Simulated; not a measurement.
**GaN (F-43m):H_i (−1), local modes and isotope shifts**

Which modes are local to H_i in GaN (F-43m), and how do they shift with mass?

Method: plane-wave PAW DFT, PBE; finite-displacement force constants among the atoms nearest to a defect, the others at rest; PAW set soft_1.

## Step 1: Set-up

The cell holds 55 atoms: 27 Ga, 27 N and 1 H. Its edges and angles: a = 9.650 Å, b = 9.650 Å, c = 9.650 Å, α = 60.0°, β = 60.0°, γ = 60.0°. It derives from GaN (space group F-43m). Nearest the centre at fractional (0.461, 0.284, 0.461): H55 at 0.36 Å, N28 at 0.67 Å, Ga45 at 2.02 Å, Ga29 at 2.02 Å, Ga27 at 2.03 Å, N40 at 2.45 Å, N24 at 2.45 Å, N22 at 2.46 Å. The cell carries charge −1.

Coordinates:

```xyz
55
Lattice="0.0000 6.8233 6.8233 6.8233 0.0000 6.8233 6.8233 6.8233 0.0000" Properties=species:S:1:pos:R:3 pbc="T T T"
Ga    0.0126   -0.0167    0.0108
N     1.1442    1.1315    1.1422
Ga    2.2808    2.2671    0.0102
N     3.4164    3.4037    1.1422
Ga    4.5646    4.5353    0.0107
N     5.7032    5.6679    1.1491
Ga    2.2837   -0.0037    2.2817
N     3.4221    1.1258    3.4202
Ga    4.5516    2.2642    2.2817
N     5.7062    3.3823    3.4136
Ga    6.8389    4.5323    2.2796
N     7.9889    5.6649    3.4135
Ga    4.5612   -0.0133    4.5592
N     5.6991    1.1201    5.6972
Ga    6.8287    2.2462    4.5544
N     7.9521    3.4190    5.6788
Ga    9.1250    4.5424    4.5544
N    10.2510    5.6720    5.6972
Ga    0.0122    2.2672    2.2788
N     1.1442    3.4038    3.4145
Ga    2.2807    4.5358    2.2788
N     3.4062    5.6624    3.4044
Ga    4.5650    6.8061    2.2690
N     5.7088    7.9649    3.4044
Ga    2.2837    2.2643    4.5497
N     3.4155    3.3822    5.7044
Ga    4.4993    4.4391    4.4975
N     5.4728    5.8983    5.4712
Ga    6.9322    6.8719    4.4974
N     7.9890    7.9557    5.7044
Ga    4.5563    2.2461    6.8269
N     5.6807    3.4191    7.9502
Ga    6.9250    4.4462    6.9231
N     7.9521    5.6904    7.9502
Ga    9.1250    6.8148    6.8269
N    10.2495    7.9449    7.9747
Ga    0.0126    4.5352    4.5627
N     1.1510    5.6680    5.7013
Ga    2.2707    6.8062    4.5631
N     3.4063    7.9648    5.7069
Ga    4.5650    9.1004    4.5631
N     5.7032   10.2201    5.7013
Ga    2.2815    4.5323    6.8370
N     3.4155    5.6649    7.9870
Ga    4.4996    6.8716    6.9301
N     5.7063    7.9557    7.9870
Ga    6.8389    9.0897    6.8370
N     7.9769   10.2175    7.9750
Ga    4.5563    4.5424    9.1231
N     5.6991    5.6720   10.2491
Ga    6.8288    6.8148    9.1231
N     7.9765    7.9450   10.2475
Ga    9.1126    9.0819    9.1106
N    10.2495   10.2179   10.2475
H     4.8796    6.4919    4.8767
```

The cell's shortest repeat is 9.6 Å.

## Step 2: Vibrational modes, charge −1

Forces under small displacements give the force constants. A mode that lives on the defect needs only the atoms around it, at up to six displacements each.

The 5 atoms nearest to the defect's light atom are displaced in turn, the others stay at rest.

Input file phon.qm1/input.yaml:

```yaml
crystal:
  lattice:
    - [0.0, 6.82326035, 6.82326035]
    - [6.82326035, 0.0, 6.82326035]
    - [6.82326035, 6.82326035, 0.0]
  atoms:
    - { symbol: Ga, position: [-0.00135953964, 0.00293648375, -0.00108565485] }
    - { symbol: "N", position: [0.08277426109, 0.0846258554, 0.08306110582] }
    - { symbol: Ga, position: [-0.00025451261, 0.00174399339, 0.33252160953] }
    - { symbol: "N", position: [0.08277566957, 0.08462571368, 0.41606887264] }
    - { symbol: Ga, position: [-0.00136187751, 0.0029358111, 0.66603865152] }
    - { symbol: "N", position: [0.08162227437, 0.08679109577, 0.74905783918] }
    - { symbol: Ga, position: [-0.00041615481, 0.33481820514, -0.00012562862] }
    - { symbol: "N", position: [0.08235801179, 0.4188974446, 0.08263746606] }
    - { symbol: Ga, position: [-0.00041584434, 0.33481718065, 0.33225430418] }
    - { symbol: "N", position: [0.07984543189, 0.42043824528, 0.41585372216] }
    - { symbol: Ga, position: [-0.00198380623, 0.33607347237, 0.66622025288] }
    - { symbol: "N", position: [0.07984274173, 0.42043839121, 0.75039416481] }
    - { symbol: Ga, position: [-0.00111478234, 0.6693050405, -0.00083109843] }
    - { symbol: "N", position: [0.0819413934, 0.75302814528, 0.08222430971] }
    - { symbol: Ga, position: [-0.00206288342, 0.66954517766, 0.33125886069] }
    - { symbol: "N", position: [0.08395616025, 0.74831527223, 0.4171303551] }
    - { symbol: Ga, position: [-0.00206543713, 0.66954580879, 0.66779154467] }
    - { symbol: "N", position: [0.08194027316, 0.75302836002, 0.74933695784] }
    - { symbol: Ga, position: [0.3322341628, 0.00174395323, 3.934213e-05] }
    - { symbol: "N", position: [0.41578812145, 0.08462678391, 0.08305910436] }
    - { symbol: Ga, position: [0.33223483083, 0.00174122448, 0.33251585075] }
    - { symbol: "N", position: [0.41479512809, 0.08414383547, 0.4150658309] }
    - { symbol: Ga, position: [0.33049571168, 0.00204256432, 0.66699528051] }
    - { symbol: "N", position: [0.4147925049, 0.0841436478, 0.75252751594] }
    - { symbol: Ga, position: [0.33197685886, 0.33481633935, -0.00012991368] }
    - { symbol: "N", position: [0.41557595709, 0.42045035154, 0.08011057998] }
    - { symbol: Ga, position: [0.32515798608, 0.33398168959, 0.3254194679] }
    - { symbol: "N", position: [0.432098059, 0.36974489462, 0.43233865363] }
    - { symbol: Ga, position: [0.32515279469, 0.33398074075, 0.68198162323] }
    - { symbol: "N", position: [0.41557608932, 0.42044871392, 0.75039642688] }
    - { symbol: Ga, position: [0.33097844428, 0.66955590158, -0.00179211772] }
    - { symbol: "N", position: [0.41684538639, 0.7483114266, 0.08424309427] }
    - { symbol: Ga, position: [0.32566887199, 0.68896734756, 0.32594842975] }
    - { symbol: "N", position: [0.41684514732, 0.74831272841, 0.41713107236] }
    - { symbol: Ga, position: [0.33097615217, 0.66955469381, 0.66778906125] }
    - { symbol: "N", position: [0.41549984652, 0.75325459121, 0.74888745306] }
    - { symbol: Ga, position: [0.66575570411, 0.00293587014, -0.00108369583] }
    - { symbol: "N", position: [0.74878271103, 0.08678696789, 0.08189836154] }
    - { symbol: Ga, position: [0.66672862819, 0.00202152089, 0.33077121775] }
    - { symbol: "N", position: [0.75223849292, 0.0841496376, 0.41506859374] }
    - { symbol: Ga, position: [0.66672499147, 0.00202827924, 0.66700305618] }
    - { symbol: "N", position: [0.74878088582, 0.08678922654, 0.74905863786] }
    - { symbol: Ga, position: [0.66593994255, 0.3360725636, -0.00170220265] }
    - { symbol: "N", position: [0.75011213157, 0.42044806907, 0.08011587864] }
    - { symbol: Ga, position: [0.68165007034, 0.33400881781, 0.32543610125] }
    - { symbol: "N", position: [0.75011270192, 0.42044472635, 0.41585550925] }
    - { symbol: Ga, position: [0.66593928005, 0.33607364165, 0.66622047049] }
    - { symbol: "N", position: [0.74858680161, 0.420215364, 0.74886470424] }
    - { symbol: Ga, position: [0.66750401285, 0.66955313023, -0.00178654429] }
    - { symbol: "N", position: [0.74905290508, 0.75302789384, 0.08222450904] }
    - { symbol: Ga, position: [0.66750419091, 0.66954844292, 0.33125902772] }
    - { symbol: "N", position: [0.74861458195, 0.75323757993, 0.41578366464] }
    - { symbol: Ga, position: [0.66536414483, 0.66986337864, 0.66565195277] }
    - { symbol: "N", position: [0.74861225364, 0.75324261534, 0.74889149964] }
    - { symbol: H, position: [0.47550078433, 0.23921048544, 0.47592920272] }
  host:
    repeats: [3, 3, 3]
    atoms:
      - { symbol: Ga, position: [0.0, 0.0, 0.0] }
      - { symbol: "N", position: [0.25, 0.25, 0.25] }
total_charge: -1
basis:
  ecutwfc: 420
  xc_grid: 2
hamiltonian:
  xc: pbe
  pseudopotentials: { kind: paw, paw: { folder: soft_1 } }
kpoints:
  mp_grid: { grid: [1, 1, 1] }
scf:
  occupations: { method: fermi_dirac, width: 0.01 }
  max_iter: 60
output: {}
checkpoint:
  read: "../qm1.relax_smeared.run"
  write: "../phon.qm1.run"
  compress: false
  write_wavefunctions: false
  write_every: 100000
phonons:
  supercell: [1, 1, 1]
  displaced_sites: [26, 27, 28, 44, 54]
```

On the command line:

```
$ dft run input.yaml --threads 4 --pin off --max-ram 7536MiB --backend cpu --events-out ev --progress --plain --runs-dir out
```

Numbers of over 12 decimals in the logs are rounded to 6 here.

The log of the run:

```text
[... repeated set-up lines and file paths are left out, and long positions are rounded to six places ...]
Engine: dft, aarch64-unknown-linux-gnu
Pseudopotentials: kind: paw
Pseudopotential: Ga, paw, valence charge 13, recommended cutoff 420 eV (normal), soft_1/Ga.paw
Pseudopotential: N, paw, valence charge 5, recommended cutoff 420 eV (normal), soft_1/N.paw
Pseudopotential: H, paw, valence charge 1, recommended cutoff 420 eV (normal), soft_1/H.paw
Functional definition: PBE
  parameter kappa = 0.804
  parameter beta = 0.066725
  exchange = pbe_x(kappa = kappa, mu = beta*pi^2/3)
  correlation = pbe_c(beta = beta)
Crystal: 55 atoms, lattice volume = 635.339 Å³
Basis set: ecut = 420 eV, 12387 PW (Γ), exchange–correlation on 144×144×144 points (8 copies of the dense FFT grid, shifted against one another)
Bands: 299, of which v1, the nominal top of the filled ones, is band 244 counted from 1 (243 counted from 0)
Symmetry: 1 space group operations
k-points: 1
Non-local potential: Ga, projectors of the file, l = 0: 2, l = 1: 2, l = 2: 3, l = 3: 1
Non-local potential: N, projectors of the file, l = 0: 2, l = 1: 2, l = 2: 1
Non-local potential: H, projectors of the file, l = 0: 2, l = 1: 1
PAW form: soft (Blöchl's): semilocal exchange-correlation on the pseudo side does not see the compensation charge
PAW one-centre angular grid: Ga, 590 points (default); XC on 64 Gauss nodes
PAW one-centre angular grid: N, 110 points (default); XC on 64 Gauss nodes
PAW one-centre angular grid: H, 110 points (default); XC on 64 Gauss nodes
Initial density: read from a saved state, or passed on in memory by an earlier SCF of this step, an earlier step, the calling program or the single point that the run made first
Initial wavefunctions: those read from a saved state, or passed on in memory by an earlier step or the calling program
Functional: x = pbe(κ = 0.804, μ = 0.219515), c = pbe(β = 0.066725)
SCF iter   1: F=—  HF=-112529.381472 eV  |F-HF|=—  |Δ(HF+E_count)|=         —  Δρ=1.22e-8  dr2=8.89e-13  ethr=1.00e-12  ⟨swp⟩=3.0  Hψ=737  notcnv=0
preconditioner: auto → Resta (q_TF=auto, 2.611 Å⁻¹)  ε∞=5.0  [insulator: Δε(μ)=1.812 eV  Ē_g=16.327 eV  σ=0.010 eV  W_gap=1.00  n_scr=180 (ndim 8)  ℏωp=32.5 eV  f_vac=0.004  D(μ)=0.00/eV (n_scr^D=0)  ε∞_Penn≈5.0]
iter 2 did not close the SCF: its close was put off for the readings that it lacked (scf_convergence_deferred on its scf_iter line)
SCF iter   2: F=-112529.381472 eV  HF=-112529.381472 eV  |F-HF|=1.46e-11  |Δ(HF+E_count)|=  1.46e-11  Δρ=7.67e-9  dr2=3.91e-13  ethr=1.00e-12  ⟨swp⟩=3.0  Hψ=577  notcnv=0
iter 3 did not close the SCF: its close was put off for the readings that it lacked (scf_convergence_deferred on its scf_iter line)
SCF iter   3: F=-112529.381472 eV  HF=-112529.381472 eV  |F-HF|=7.28e-11  |Δ(HF+E_count)|=    0.00e0  Δρ=3.35e-9  dr2=8.85e-14  ethr=1.00e-12  ⟨swp⟩=2.0  Hψ=583  notcnv=0
iter 4 did not close the SCF: its close was put off for the readings that it lacked (scf_convergence_deferred on its scf_iter line)
SCF iter   4: F=-112529.381472 eV  HF=-112529.381472 eV  |F-HF|=0.00e0  |Δ(HF+E_count)|=  1.46e-11  Δρ=9.42e-10  dr2=6.54e-15  ethr=1.00e-12  ⟨swp⟩=2.0  Hψ=559  notcnv=0
iter 5 did not close the SCF: its close was put off for the readings that it lacked (scf_convergence_deferred on its scf_iter line)
SCF iter   5: F=-112529.381472 eV  HF=-112529.381472 eV  |F-HF|=4.37e-11  |Δ(HF+E_count)|=  1.46e-11  Δρ=2.23e-10  dr2=3.78e-16  ethr=1.00e-12  ⟨swp⟩=1.0  Hψ=554  notcnv=0
SCF iter   6: F=-112529.381472 eV  HF=-112529.381472 eV  |F-HF|=4.37e-11  |Δ(HF+E_count)|=  4.37e-11  Δρ=1.54e-10  dr2=8.18e-17  ethr=1.00e-12  ⟨swp⟩=1.0  Hψ=554  notcnv=0
SCF 1 converged in 6 iterations: F = -112529.381472 eV  dr2 = 8.18e-17
[...]
SCF 2 converged in 9 iterations: F = -112529.381408 eV  dr2 = 1.58e-12
[...]
SCF 3 converged in 8 iterations: F = -112529.381412 eV  dr2 = 3.31e-15
[...]
SCF 4 converged in 9 iterations: F = -112529.381415 eV  dr2 = 1.88e-12
[...]
SCF 5 converged in 8 iterations: F = -112529.381427 eV  dr2 = 3.29e-15
[...]
SCF 6 converged in 9 iterations: F = -112529.381426 eV  dr2 = 1.92e-12
[...]
SCF 7 converged in 8 iterations: F = -112529.381416 eV  dr2 = 3.34e-15
[...]
SCF 8 converged in 9 iterations: F = -112529.381426 eV  dr2 = 1.95e-12
[...]
SCF 9 converged in 8 iterations: F = -112529.381417 eV  dr2 = 3.30e-15
[...]
SCF 10 converged in 9 iterations: F = -112529.381412 eV  dr2 = 1.44e-12
[...]
SCF 11 converged in 8 iterations: F = -112529.381409 eV  dr2 = 3.91e-15
[...]
SCF 12 converged in 9 iterations: F = -112529.381425 eV  dr2 = 1.98e-12
[...]
SCF 13 converged in 8 iterations: F = -112529.381417 eV  dr2 = 3.34e-15
[...]
SCF 14 converged in 9 iterations: F = -112529.381406 eV  dr2 = 1.56e-12
[...]
SCF 27 converged in 8 iterations: F = -112529.381425 eV  dr2 = 3.24e-15
[...]
SCF 28 converged in 9 iterations: F = -112529.381424 eV  dr2 = 1.88e-12
[...]
SCF 29 converged in 8 iterations: F = -112529.381419 eV  dr2 = 3.30e-15
[...]
SCF 30 converged in 9 iterations: F = -112529.381407 eV  dr2 = 1.50e-12
[...]
SCF 31 converged in 8 iterations: F = -112529.381413 eV  dr2 = 3.23e-15
SCF converged after 6 iterations
Free energy (F): -112529.381472 eV
Harris-Foulkes:  -112529.381472 eV  (|F-HF|=4.37e-11)
Internal energy: -112529.381472 eV  (E = F + TS)
E sigma→0 (E₀):  -112529.381472 eV
Fermi energy:    11.716635 eV
--- Per-component energies (eV) ---
  E_band       = -287.484790
  E_kinetic    = 6538.294764
  E_local      = -38856.755298  (includes V_loc(G=0)·N_el)
  E_nonlocal   = -1474.904659
  E_hartree    = 24419.084555
  E_xc         = -3319.147591
  E_vxc        = -3556.489996  (∫ρ·V_xc dr)
  E_paw        = -57365.436795  (= ΣΔE_a)
  E_vpaw       = -11775.817878  (= ΣTr[D̂ρ^β])
  E_aug_tail   = 0.019167  (compensation charges beyond the density's cutoff)
  E_ewald      = -42470.535616
  E_smearing   = -0.000000  (= −TS)
  E_closure    = -0.000000  (closes the sum)
  E_deformation_potential = -17.538185  (in the stress; not in F)
  Σ components = -112529.381472   (vs F -112529.381472, Δ=0.00e0)
--- Forces (eV/Å), atoms counted from 1 ---
  atom   1  Ga     0.00048303     0.00021389     0.00004037
  atom   2  N      0.00009189    -0.00033360     0.00055023
  [... 19 atoms left out ...]
  atom  22  N     -0.00024574    -0.00061678    -0.00031806
  [... 1 atom left out ...]
  atom  24  N      0.00064680    -0.00001577     0.00005888
  [... 2 atoms left out ...]
  atom  27  Ga     0.00174815     0.00064941     0.00160208
  atom  28  N      0.00023134     0.00132824    -0.00548794
  atom  29  Ga    -0.00092130    -0.00248189     0.00197511
  [... 9 atoms left out ...]
  atom  39  Ga    -0.00492771     0.00219185    -0.00122052
  atom  40  N     -0.00015454     0.00037705     0.00055390
  atom  41  Ga    -0.00252619     0.00537098    -0.00135931
  [... 3 atoms left out ...]
  atom  45  Ga    -0.00162412     0.00096840    -0.00123495
  [... 9 atoms left out ...]
  atom  55  H     -0.00539749     0.00468781    -0.00256725
  max |Σ_I F_I| component: 4.90e-8 eV/Å
--- Band table (eV) ---
  k-point 0: bands = ["-7.0091", "-6.2772", "-5.8288", "-5.8114", [... 291 left out ...] "17.8794", "18.8039", "19.2024", "19.2025"]
--- Phonons: 30 displaced members + reference (amplitude 0.0025 Å, Σ member SCF iterations 252) ---
  symmetry images taken by strict's conditions (phonons.symmetry_images: auto; settled by no image being taken that strict refuses)
  force constants formed among 5 of 55 sites (Ga 26, N 27, Ga 28, Ga 44, H 54); the other 50 at rest. The modes move the named sites alone.
  the frequencies, the zero-point energy and the sums are of the block with the acoustic sum rule laid on its rows. Row sums over every site: 8.6e-5 eV/Å² at the most
  transpose residual: 5.2e-5 eV/Å²
  largest component of a force at the reference: 5.5e-3 eV/Å on a named site, 6.9e-3 eV/Å on a site at rest
  frequencies among the named sites at Γ of the cell (cm⁻¹): 181.16 181.21 234.23 242.52 244.46 244.50 264.18 275.18 275.20 320.20 513.77 514.54 956.91 957.31 3270.89
  unstable modes among the named sites: 0
  frequencies as built, with no sum rule (cm⁻¹): 181.16 181.20 234.23 242.52 244.46 244.50 264.18 275.18 275.20 320.20 513.77 514.53 956.92 957.31 3270.89
  zero-point energy: 0.537858 eV/cell   skipped modes (ω ≤ 0): 0
  not written: the harmonic force-constant file, the file of eigenvectors (these modes' are written with the force constants), the density of states and the dispersion, which are of every site
```

Wall time 2.5 min (4 threads of Arm Neoverse V2, shared host); peak memory 1 GiB; 9.2 min of CPU time.

In the SCF lines HF is the Harris–Foulkes energy and dr2 the Hartree energy of the density residual, in eV; the loop may stop once dr2 is under the threshold and the program's other checks hold. Hψ counts applications of the Hamiltonian.

Frequencies (cm⁻¹): 181, 181, 234, 243, 244, 244, 264, 275, 275, 320, 514, 515, 957, 957, 3271.

The highest modes, neighbours within 0.3 cm⁻¹ together, with the atoms that hold the largest share of the mass-weighted motion:

```tsv
mode (cm⁻¹)	modes	mostly on	share
3271	1	H55	0.94
957	1	H55	0.98
957	1	H55	0.98
515	1	N28	0.94
514	1	N28	0.94
320	1	3 Ga atoms	0.67
275	2	3 Ga atoms	0.99
264	1	3 Ga atoms	1.00
244	2	3 Ga atoms	0.99
243	1	3 Ga atoms	0.95
```

Displacements in the mode at 3271 cm⁻¹, the longest set to 1:

```tsv
atom	x	y	z
H55	0.58	-0.58	0.58
N28	-0.04	0.04	-0.04
```

The same force constants with one atom's mass changed (harmonic; one of equivalent atoms and modes; a selection: the three modes with most weight on each atom were tried, and rows pass where the shift fits the atom's share). 0.113 u is the muon, whose zero-point motion makes the harmonic value poor.

```tsv
atom	mass (u)	new mass (u)	mode (cm⁻¹)	with the new mass (cm⁻¹)	old over new
H55	1.008	0.113	3271	9478	0.345
H55	1.008	0.113	957	2831	0.338
H55	1.008	0.113	957	2830	0.338
H55	1.008	2.014	3271	2386	1.371
H55	1.008	2.014	957	684	1.399
H55	1.008	3.016	3271	2007	1.630
H55	1.008	3.016	957	565	1.694
N28	14.007	15.000	514	498	1.033
N28	14.007	15.000	514	498	1.033
N28	14.007	15.000	234	229	1.021
```

## Step 3: Results

| Property | Result |
| --- | --- |
| atoms displaced | 5 |
| highest modes | 3271, 957, 957, 515 cm⁻¹ |
| highest mode lies on | H55, share 0.94 |

In words: The highest mode among the displaced atoms lies at 3271 cm⁻¹, with a share of 0.94 on H55. More than 3 % above the host's highest zone-centre mode (690 cm⁻¹, from a linear-response run of the host's unit cell, which may be at another functional or a lower cutoff, so it is good to some per cent) lie 3271 cm⁻¹ (H55), 957 cm⁻¹ (H55), 957 cm⁻¹ (H55). A mode above the host's spectrum can't spread into the crystal, and holding atoms can only lower the highest mode, so that one is local unless the host has higher modes off the zone centre. In the relaxed cell the nearest neighbours of H55 are N28 at 1.03 Å, Ga29 at 2.12 Å and Ga27 at 2.12 Å. Whether the electrons beyond those of H⁺ bind to the hydrogen or fill the cell's lowest conduction state wasn't tested here; in the second case these are the modes of H⁺ beside free electrons. Deuterium moves the 3271 cm⁻¹ mode to 2386 cm⁻¹, a ratio of 1.371 against √2 = 1.414 for a hydrogen on a fixed wall. These values are harmonic: anharmonicity lowers a free stretch of hydrogen by some per cent, and for hydrogen in a short hydrogen bond or a bridge it is much larger. Limits: harmonic modes at zero temperature, the far atoms held, one cell of 55 atoms sampled at the zone centre, and PBE's own bond lengths, which move frequencies by a few per cent.

[Logs are printed without paths, hosts, clocks, repeated set-up lines and the standing remarks that a program may print on its own settings, such as how far it seeks lower states.]

[Hosts, paths, dates, database ids (printed as entryN), source tags and the programs' standing remarks are cut or masked in the printed files.]

[For some hosts the program warned that the k-mesh of the response run may be too coarse for force constants and the static dielectric constant; such warnings are not shown here.]
